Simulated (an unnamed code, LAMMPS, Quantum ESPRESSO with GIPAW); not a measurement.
# P2Si4Na4O15: 17O MQMAS, from peak positions to sites

The model is a phosphosilicate glass of 25 atoms, P2Si4Na4O15, relaxed by DFT; shifts by GIPAW (PBE, against liquid water), field gradients by PAW. The triple-quantum MAS spectrum is simulated at 9.4 T (54.3 MHz, spin 5/2), sheared, with both axes in ppm so that δ_F1 = δ_iso − (10/17) δ_QIS and the centre of gravity δ_F2 = δ_iso + δ_QIS.

```csv
ridge,atoms,δ_F1 (ppm),δ_F2 (ppm)
1,1,160.99,-33.94
2,1,157.51,-37.36
3,1,150.55,-0.97
4,1,148.16,-62.78
5,1,124.90,10.13
6,1,119.04,29.08
7,1,118.88,36.56
8,1,116.31,11.86
9,1,96.67,-7.22
10,1,95.26,-31.08
11,1,93.68,-42.64
12,1,91.40,-55.98
13,1,91.23,-26.30
14,1,60.21,32.48
15,1,53.82,21.71
```

Q: What are the isotropic shift and the quadrupolar product behind each ridge?

δ_iso = (17 δ_F1 + 10 δ_F2) / 27 and δ_QIS = (17/27)(δ_F2 − δ_F1) = −6000 (P_Q/ν0)² ppm, with P_Q = |C_Q| (1 + η²/3)^½.

```csv
ridge,δ_iso (ppm),P_Q (MHz),surroundings in the model,mean bond (Å),bridge angle (°)
1,88.8,7.76,bridging P-O-Si,1.635,131
2,85.3,7.76,bridging P-O-Si,1.639,142
3,94.4,6.84,bridging P-O-Si,1.668,125
4,70.0,8.08,bridging P-O-Si,1.626,145
5,82.4,5.96,non-bridging P-O,1.543,-
6,85.7,5.27,non-bridging P-O,1.524,-
7,88.4,5.04,non-bridging P-O,1.477,-
8,77.6,5.68,non-bridging P-O,1.542,-
9,58.2,5.67,bridging Si-O-Si,1.641,130
10,48.5,6.25,bridging Si-O-Si,1.649,143
11,43.2,6.49,bridging Si-O-Si,1.637,143
12,36.8,6.75,bridging Si-O-Si,1.640,164
13,47.7,6.03,bridging Si-O-Si,1.634,146
14,49.9,2.93,non-bridging Si-O,1.570,-
15,41.9,3.15,non-bridging Si-O,1.560,-
```

The last columns come from the model and can't be read from the spectrum alone. Sites with P_Q over about 8 MHz are hard to excite and would be weak in a measured spectrum. By surroundings the 17O shifts are bridging P-O-Si: 70.0 to 94.4; non-bridging P-O: 77.6 to 88.4; bridging Si-O-Si: 36.8 to 58.2; non-bridging Si-O: 41.9 to 49.9 ppm. Over the 5 sites of class bridging Si-O-Si, δ_iso falls with the mean bridging angle, by 0.60 ppm for each degree (correlation -0.93; few points, so a rough guide). The shares of structural units belong to this one small cell, cooled at 20 K/ps, and are not those of a real glass. In tests on four oxide crystals this set-up gave field gradients 4 to 9 % above those of a second PAW code at oxygen, and 6 % below at Al in corundum. The k mesh (2×2×2, shifted) is coarse and was not converged for this cell. The reference line of 17O has a scatter of 5.0 ppm.

Measured cost of this study's runs, whether or not they are used above (PBE, Na4Si4P2O15, 25 atoms, k-mesh 2×2×2), on shared hosts:

| program | run | cutoff | hardware | wall time |
| --- | --- | --- | --- | --- |
| unnamed code | SCF and fields at the nuclei | 420 eV | 4 threads of Arm Neoverse V2 | 6.9 s |

Each time is that of one step. Some steps read the files of earlier runs, which need not all be listed here.

[Logs are printed without paths, hosts, clocks, repeated set-up lines and the standing remarks that a program may print on its own settings, such as how far it seeks lower states.]

[Hosts, paths, dates, database ids (printed as entryN), source tags and the programs' standing remarks are cut or masked in the printed files.]

[Where a shifted k mesh is named, it is that of the shielding runs; field gradients and relaxations by the unnamed code can have run on the unshifted mesh.]

[This study's Quantum ESPRESSO runs used a patched development version (8.0dev).]
